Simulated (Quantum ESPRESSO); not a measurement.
# Work-function anisotropy of Ta, part 3 of 6

Aim: the work function of the low-index faces of Ta, their order, and how far the functional matters.

Quantum ESPRESSO 7.5; plane-wave DFT, PBE, PseudoDojo norm-conserving pseudopotentials.

So far. Step 2 (Relaxation with pw.x of (110), PBE): The relaxation lowers the energy by 6 meV an atom. On the free atoms the largest force ends at 0.013 eV/Å. Step 6 (Electrostatic potential of (110)): On (110) the work function under LDA lies +0.23 eV from PBE's.

### Step 7. Relaxation with pw.x of (100), PBE

Level of this step: plane-wave DFT, PBE, GBRV ultrasoft pseudopotentials (Quantum ESPRESSO 7.5).

System of this step: Ta(100), 5 layers. The cell holds 5 atoms: 5 Ta. Its edges and angles: a = 3.310 Å, b = 3.310 Å, c = 22.620 Å, α = 90.0°, β = 90.0°, γ = 90.0°. It derives from Ta. Vacuum lies along c.

The input, 100.relax.in:

```
&control
  prefix = '100.relax'
  outdir = './out'
  pseudo_dir = './pseudo'
  nstep = 40
  forc_conv_thr = 0.001
  calculation = 'relax'
/
&system
  ibrav = 0
  nat = 5
  ntyp = 1
  ecutwfc = 40
  ecutrho = 200
  occupations = 'smearing'
  smearing = 'mv'
  degauss = 0.02
/
&electrons
  conv_thr = 1e-07
  mixing_beta = 0.4
  electron_maxstep = 120
  mixing_mode = 'local-TF'
/
&ions
/
ATOMIC_SPECIES
  Ta  180.9479  ta_pbe_v1.uspp.F.UPF
CELL_PARAMETERS angstrom
  3.31000000000000 0.00000000000000 0.00000000000000
  0.00000000000000 3.31000000000000 0.00000000000000
  0.00000000000000 0.00000000000000 22.62000000000000
ATOMIC_POSITIONS crystal
  Ta  0.000000000000 0.000000000000 0.353669319187
  Ta  0.500000000000 0.500000000000 0.426834659593
  Ta  0.000000000000 0.000000000000 0.500000000000 0 0 0
  Ta  0.500000000000 0.500000000000 0.573165340407
  Ta  0.000000000000 0.000000000000 0.646330680813
K_POINTS automatic
  8 8 1 0 0 0
```

Launch:

```sh
OMP_NUM_THREADS=1 mpirun -n 4 pw.x -nk 4 -in 100.relax.in > 100.relax.out
```

The program printed:

```text
[banner, memory and clock lines left out]
Program PWSCF v.7.5 starts

          URL

     Message from routine setup:
     using ibrav=0 with symmetry is DISCOURAGED, use correct ibrav instead

     G-vector sticks info

     bravais-lattice index     =            0
     lattice parameter (alat)  =       6.2550  a.u.
     unit-cell volume          =    1672.4194 (a.u.)^3
     number of atoms/cell      =            5
     number of atomic types    =            1
     number of electrons       =        65.00
     number of Kohn-Sham states=           40
     kinetic-energy cutoff     =      40.0000  Ry
     charge density cutoff     =     200.0000  Ry
     scf convergence threshold =      1.0E-07
     mixing beta               =       0.4000
     number of iterations used =            8  local-TF  mixing
     energy convergence thresh.=      1.0E-04
     force convergence thresh. =      1.0E-03
     Exchange-correlation= SLA  PW   PBE  PBE
                           (   1   4   3   4   0   0   0)
     nstep                     =           40

     celldm(1)=   6.254993  celldm(2)=   0.000000  celldm(3)=   0.000000
     celldm(4)=   0.000000  celldm(5)=   0.000000  celldm(6)=   0.000000

     crystal axes: (cart. coord. in units of alat)
               a(1) = (   1.000000   0.000000   0.000000 )
               a(2) = (   0.000000   1.000000   0.000000 )
               a(3) = (   0.000000   0.000000   6.833837 )

     reciprocal axes: (cart. coord. in units 2 pi/alat)
               b(1) = (  1.000000  0.000000  0.000000 )
               b(2) = (  0.000000  1.000000  0.000000 )
               b(3) = (  0.000000  0.000000  0.146331 )

     PseudoPot. # 1 for Ta read from file:
     ./pseudo/ta_pbe_v1.uspp.F.UPF
     Pseudo is Ultrasoft + core correction, Zval = 13.0
     Generated by new atomic code, or converted to UPF format
     Using radial grid of  921 points,  7 beta functions with:
                l(1) =   0
                l(2) =   0
                l(3) =   1
                l(4) =   1
                l(5) =   2
                l(6) =   2
                l(7) =   3
     Q(r) pseudized with  6 coefficients,  rinner =    1.300   1.300   1.300
                                                       1.300   1.300   1.300
                                                       1.300

     atomic species   valence    mass     pseudopotential
     Ta               13.00   180.94790     Ta( 1.00)

     16 Sym. Ops., with inversion, found

   Cartesian axes

     site n.     atom                  positions (alat units)
         1        Ta     tau(   1) = (   0.0000000   0.0000000   2.4169184  )
         2        Ta     tau(   2) = (   0.5000000   0.5000000   2.9169184  )
         3        Ta     tau(   3) = (   0.0000000   0.0000000   3.4169184  )
         4        Ta     tau(   4) = (   0.5000000   0.5000000   3.9169184  )
         5        Ta     tau(   5) = (   0.0000000   0.0000000   4.4169184  )

     number of k points=    15  Marzari-Vanderbilt smearing, width (Ry)=  0.0200
                       cart. coord. in units 2pi/alat
        k(    1) = (   0.0000000   0.0000000   0.0000000), wk =   0.0312500
        k(    2) = (   0.0000000   0.1250000   0.0000000), wk =   0.1250000
        k(    3) = (   0.0000000   0.2500000   0.0000000), wk =   0.1250000
        k(    4) = (   0.0000000   0.3750000   0.0000000), wk =   0.1250000
        k(    5) = (   0.0000000  -0.5000000   0.0000000), wk =   0.0625000
        k(    6) = (   0.1250000   0.1250000   0.0000000), wk =   0.1250000
        k(    7) = (   0.1250000   0.2500000   0.0000000), wk =   0.2500000
        k(    8) = (   0.1250000   0.3750000   0.0000000), wk =   0.2500000
        k(    9) = (   0.1250000  -0.5000000   0.0000000), wk =   0.1250000
        k(   10) = (   0.2500000   0.2500000   0.0000000), wk =   0.1250000
        k(   11) = (   0.2500000   0.3750000   0.0000000), wk =   0.2500000
        k(   12) = (   0.2500000  -0.5000000   0.0000000), wk =   0.1250000
        k(   13) = (   0.3750000   0.3750000   0.0000000), wk =   0.1250000
        k(   14) = (   0.3750000  -0.5000000   0.0000000), wk =   0.1250000
        k(   15) = (  -0.5000000  -0.5000000   0.0000000), wk =   0.0312500

     Dense  grid:    79701 G-vectors     FFT dimensions: (  30,  30, 200)

     Smooth grid:    57253 G-vectors     FFT dimensions: (  25,  25, 180)

     Initial potential from superposition of free atoms

     starting charge      64.9944, renormalised to      65.0000

     negative rho (up, down):  4.684E-01 0.000E+00
     Starting wfcs are   65 randomized atomic wfcs

     per-process dynamical memory:    85.2 Mb

     Self-consistent Calculation

     iteration #  1     ecut=    40.00 Ry     beta= 0.40
     Davidson diagonalization with overlap
     ethr =  1.00E-02,  avg # of iterations =  2.0

     negative rho (up, down):  4.724E-01 0.000E+00

     total energy              =    -709.23179527 Ry
     estimated scf accuracy    <       5.06672631 Ry

     iteration #  2     ecut=    40.00 Ry     beta= 0.40
     Davidson diagonalization with overlap
     ethr =  7.79E-03,  avg # of iterations =  1.0

     negative rho (up, down):  4.820E-01 0.000E+00

     total energy              =    -708.86223327 Ry
     estimated scf accuracy    <       2.49892488 Ry

     iteration #  3     ecut=    40.00 Ry     beta= 0.40
     Davidson diagonalization with overlap
     ethr =  3.84E-03,  avg # of iterations =  4.0

     negative rho (up, down):  4.731E-01 0.000E+00

     total energy              =    -708.61639235 Ry
     estimated scf accuracy    <       2.60986066 Ry

     iteration #  4     ecut=    40.00 Ry     beta= 0.40
     Davidson diagonalization with overlap
     ethr =  3.84E-03,  avg # of iterations =  3.3

     negative rho (up, down):  4.807E-01 0.000E+00

     total energy              =    -709.45224677 Ry
     estimated scf accuracy    <       5.56171034 Ry

     iteration #  5     ecut=    40.00 Ry     beta= 0.40
     Davidson diagonalization with overlap
     ethr =  3.84E-03,  avg # of iterations =  1.1

     negative rho (up, down):  4.821E-01 0.000E+00

     total energy              =    -709.30594858 Ry
     estimated scf accuracy    <       5.18385440 Ry

     iteration #  6     ecut=    40.00 Ry     beta= 0.40
     Davidson diagonalization with overlap
     ethr =  3.84E-03,  avg # of iterations =  1.0

     negative rho (up, down):  4.818E-01 0.000E+00

     total energy              =    -709.29817970 Ry
     estimated scf accuracy    <       3.73833367 Ry

     iteration #  7     ecut=    40.00 Ry     beta= 0.40
[...]
Davidson diagonalization with overlap
     ethr =  1.00E-06,  avg # of iterations =  6.8

     negative rho (up, down):  4.929E-01 0.000E+00

     total energy              =    -709.14252473 Ry
     estimated scf accuracy    <       0.01200122 Ry

     iteration #  2     ecut=    40.00 Ry     beta= 0.40
     Davidson diagonalization with overlap
     ethr =  1.85E-05,  avg # of iterations =  1.0

     negative rho (up, down):  4.932E-01 0.000E+00

     total energy              =    -709.14262068 Ry
     estimated scf accuracy    <       0.00142741 Ry

     iteration #  3     ecut=    40.00 Ry     beta= 0.40
     Davidson diagonalization with overlap
     ethr =  2.20E-06,  avg # of iterations =  2.6

     negative rho (up, down):  4.933E-01 0.000E+00

     total energy              =    -709.14271443 Ry
     estimated scf accuracy    <       0.00005704 Ry

     iteration #  4     ecut=    40.00 Ry     beta= 0.40
     Davidson diagonalization with overlap
     ethr =  8.78E-08,  avg # of iterations =  4.0

     negative rho (up, down):  4.934E-01 0.000E+00

     total energy              =    -709.14272229 Ry
     estimated scf accuracy    <       0.00001199 Ry

     iteration #  5     ecut=    40.00 Ry     beta= 0.40
     Davidson diagonalization with overlap
     ethr =  1.84E-08,  avg # of iterations =  3.5

     negative rho (up, down):  4.934E-01 0.000E+00

     total energy              =    -709.14272396 Ry
     estimated scf accuracy    <       0.00001805 Ry

     iteration #  6     ecut=    40.00 Ry     beta= 0.40
     Davidson diagonalization with overlap
     ethr =  1.84E-08,  avg # of iterations =  1.4

     negative rho (up, down):  4.933E-01 0.000E+00

     total energy              =    -709.14272461 Ry
     estimated scf accuracy    <       0.00000040 Ry

     iteration #  7     ecut=    40.00 Ry     beta= 0.40
     Davidson diagonalization with overlap
     ethr =  6.12E-10,  avg # of iterations =  4.9

     negative rho (up, down):  4.933E-01 0.000E+00

     total energy              =    -709.14272483 Ry
     estimated scf accuracy    <       0.00000142 Ry

     iteration #  8     ecut=    40.00 Ry     beta= 0.40
     Davidson diagonalization with overlap
     ethr =  6.12E-10,  avg # of iterations =  1.0

     negative rho (up, down):  4.934E-01 0.000E+00

     total energy              =    -709.14272459 Ry
     estimated scf accuracy    <       0.00000106 Ry

     iteration #  9     ecut=    40.00 Ry     beta= 0.40
     Davidson diagonalization with overlap
     ethr =  6.12E-10,  avg # of iterations =  3.5

     negative rho (up, down):  4.934E-01 0.000E+00

     total energy              =    -709.14272470 Ry
     estimated scf accuracy    <       0.00000023 Ry

     iteration # 10     ecut=    40.00 Ry     beta= 0.40
     Davidson diagonalization with overlap
     ethr =  3.57E-10,  avg # of iterations =  1.3

     negative rho (up, down):  4.934E-01 0.000E+00

     total energy              =    -709.14272468 Ry
     estimated scf accuracy    <       0.00000003 Ry

     iteration # 11     ecut=    40.00 Ry     beta= 0.40
     Davidson diagonalization with overlap
     ethr =  5.20E-11,  avg # of iterations =  4.3

     negative rho (up, down):  4.934E-01 0.000E+00

     total energy              =    -709.14272469 Ry
     estimated scf accuracy    <       0.00000001 Ry

     iteration # 12     ecut=    40.00 Ry     beta= 0.40
     Davidson diagonalization with overlap
     ethr =  2.22E-11,  avg # of iterations =  2.5

     negative rho (up, down):  4.934E-01 0.000E+00

     total energy              =    -709.14272469 Ry
     estimated scf accuracy    <       0.00000001 Ry

     iteration # 13     ecut=    40.00 Ry     beta= 0.40
     Davidson diagonalization with overlap
     ethr =  2.17E-11,  avg # of iterations =  2.1

     negative rho (up, down):  4.934E-01 0.000E+00

     End of self-consistent calculation

          k = 0.0000 0.0000 0.0000 (  7143 PWs)   bands (ev):

   -63.3431 -63.3429 -62.7735 -62.4334 -62.4246 -29.9689 -29.9663 -29.8061
   -29.8061 -29.7919 -29.7919 -29.4431 -29.2652 -29.2652 -29.0170 -28.7769
   -28.7769 -28.7654 -28.6625 -28.6625  -2.9212  -1.4528   0.5649   0.7517
     1.1014   1.4187   1.7542   3.4415   4.5114   4.6764   5.1003   5.1729
     5.1729   5.3554   5.3554   5.5874   5.7304   5.7304   6.1127   7.1447

          k = 0.0000 0.1250 0.0000 (  7139 PWs)   bands (ev):

   -63.3410 -63.3409 -62.7709 -62.4333 -62.4261 -29.9884 -29.9822 -29.8381
   -29.8351 -29.7869 -29.7753 -29.4108 -29.3428 -29.2550 -28.9403 -28.8568
   -28.7895 -28.6999 -28.6982 -28.6867  -2.5944  -1.1913   0.6708   0.9634
     1.3016   1.4661   1.9739   3.4096   4.2632   4.4312   4.6029   4.6867
     5.0081   5.0943   5.4266   5.5936   5.8018   6.4398   6.6205   6.8489

          k = 0.0000 0.2500 0.0000 (  7165 PWs)   bands (ev):

   -63.3360 -63.3359 -62.7646 -62.4333 -62.4300 -30.0472 -30.0166 -29.9172
   -29.9136 -29.7395 -29.7336 -29.4422 -29.3788 -29.2249 -28.8930 -28.8713
   -28.8224 -28.7525 -28.7455 -28.6767  -1.6926  -0.5429   0.7410   1.2726
     1.3652   1.9001   2.8681   3.6557   3.6768   3.8834   4.0474   4.4010
     4.4386   4.9752   5.2200   6.0205   6.2749   6.4015   6.7782   6.9037

          k = 0.0000 0.3750 0.0000 (  7180 PWs)   bands (ev):

   -63.3310 -63.3310 -62.7581 -62.4341 -62.4332 -30.1049 -30.0448 -30.0076
   -29.9814 -29.6895 -29.6882 -29.5069 -29.3787 -29.1784 -28.9172 -28.8585
   -28.8581 -28.8369 -28.7079 -28.7000  -0.4740   0.0520   0.6575   1.1327
     1.5085   2.5341   3.1891   3.4542   3.7776   3.8338   3.8379   4.0654
     4.4016   4.9263   5.6868   5.9161   6.3300   6.5023   6.9198   7.2380

          k = 0.0000-0.5000 0.0000 (  7196 PWs)   bands (ev):

   -63.3289 -63.3289 -62.7553 -62.4359 -62.4332 -30.1244 -30.0543 -30.0462
   -30.0140 -29.6685 -29.6679 -29.5320 -29.3821 -29.1483 -28.9444 -28.8831
   -28.8750 -28.8171 -28.7323 -28.6864   0.2027   0.3203   0.6675   1.1901
     1.2183   2.9997   3.0420   3.2322   3.5556   3.8700   3.9797   4.0111
     4.1559   5.2319   5.6641   6.0212   6.7399   6.8989   7.1074   7.4625

          k = 0.1250 0.1250 0.0000 (  7165 PWs)   bands (ev):

   -63.3391 -63.3390 -62.7685 -62.4331 -62.4273 -29.9985 -29.9871 -29.8470
   -29.8303 -29.8156 -29.8057 -29.3961 -29.3348 -29.2987 -28.9039 -28.8712
   -28.7921 -28.7582 -28.7006 -28.6682  -2.2798  -0.9166   0.8433   1.2200
     1.4604   1.7658   1.9362   3.3056   3.8076   4.1310   4.3794   4.7124
     4.8405   5.1362   5.3334   5.4292   5.6124   6.4685   6.6212   7.2746

          k = 0.1250 0.2500 0.0000 (  7148 PWs)   bands (ev):

   -63.3345 -63.3344 -62.7627 -62.4327 -62.4303 -30.0374 -30.0089 -29.9191
   -29.9118 -29.7907 -29.7798 -29.4198 -29.3824 -29.2718 -28.8986 -28.8731
   -28.8208 -28.7770 -28.7058 -28.6979  -1.4171  -0.2337   1.0457   1.6070
     1.6891   1.9726   2.7446   3.3844   3.3979   3.5970   3.9403   4.1672
     4.4976   4.9838   5.0646   5.5311   5.9455   6.2274   6.7205   7.4977

          k = 0.1250 0.3750 0.0000 (  7155 PWs)   bands (ev):

   -63.3298 -63.3297 -62.7568 -62.4334 -62.4322 -30.0875 -30.0361 -30.0006
   -29.9845 -29.7476 -29.7362 -29.5152 -29.3700 -29.2384 -28.9107 -28.8953
   -28.8187 -28.7861 -28.7274 -28.7246  -0.2562   0.3856   0.9962   1.4505
     1.7786   2.4143   2.9590   3.2744   3.4396   3.5990   3.7707   4.2627
     4.6433   4.6959   5.3007   5.5277   6.3029   6.5196   6.7637   7.2869

          k = 0.1250-0.5000 0.0000 (  7168 PWs)   bands (ev):

   -63.3279 -63.3278 -62.7542 -62.4347 -62.4321 -30.1074 -30.0469 -30.0349
   -30.0163 -29.7195 -29.7179 -29.5642 -29.3594 -29.2271 -28.9211 -28.8723
   -28.8515 -28.7939 -28.7442 -28.7192   0.5330   0.6024   0.8953   1.3703
     1.5097   2.7366   2.8828   3.1457   3.2794   3.2911   3.9629   4.4472
     4.6985   5.2319   5.5042   5.7492   6.2136   6.6776   7.1096   7.1762

          k = 0.2500 0.2500 0.0000 (  7125 PWs)   bands (ev):

   -63.3307 -63.3306 -62.7582 -62.4313 -62.4309 -30.0321 -30.0026 -29.9472
   -29.9228 -29.8543 -29.8518 -29.4080 -29.3785 -2
[key lines of the parts left out:]
the Fermi energy is     4.6084 ev
convergence has been achieved in  12 iterations
```

Run time: 4.4 min. Hardware: 4 MPI ranks of Intel Xeon 6975P-C (Granite Rapids), shared host; peak memory 0.9 GiB; 17 min of CPU time.

Step by step:

```
step  energy less that of the first step (eV)  largest force (eV/Å)
   1                                   0.0000                1.4474
   2                                  -0.1398                1.1040
   3                                  -0.2435                0.7722
   4                                  -0.2952                0.3700
   5                                  -0.3013                0.3060
   6                                  -0.3074                0.2617
   7                                  -0.3147                0.2135
   8                                  -0.3229                0.1439
   9                                  -0.3288                0.0284
  10                                  -0.3290                0.0011
```

The atoms that moved most (Å):

```
atom     dx     dy      dz  length
 Ta5  0.000  0.000  -0.176   0.176
 Ta1  0.000  0.000   0.176   0.176
 Ta2  0.000  0.000  -0.038   0.038
 Ta4  0.000  0.000   0.038   0.038
```

Final coordinates:

```xyz
5
Lattice="3.3100 0.0000 0.0000 0.0000 3.3100 0.0000 0.0000 0.0000 22.6200" Properties=species:S:1:pos:R:3
Ta    0.0000    0.0000    8.1759
Ta    1.6550    1.6550    9.6169
Ta    0.0000    0.0000   11.3100
Ta    1.6550    1.6550   13.0031
Ta    0.0000    0.0000   14.4441
```

The relaxation lowers the energy by 66 meV an atom. On the free atoms the largest force ends at 0.001 eV/Å.

This step gave:

- free energy: -9648.3785 eV
- Fermi energy: 4.607 eV

(Continued in part 4 of 6.)

[Logs are printed without paths, hosts, clocks, repeated set-up lines and the standing remarks that a program may print on its own settings, such as how far it seeks lower states.]

[Hosts, paths, dates, database ids (printed as entryN), source tags and the programs' standing remarks are cut or masked in the printed files.]

[Maps of the electrostatic potential energy from the unnamed code leave out the sawtooth potential of an applied field or a dipole correction, so their vacuum need not be flat; planar profiles and work functions include it.]
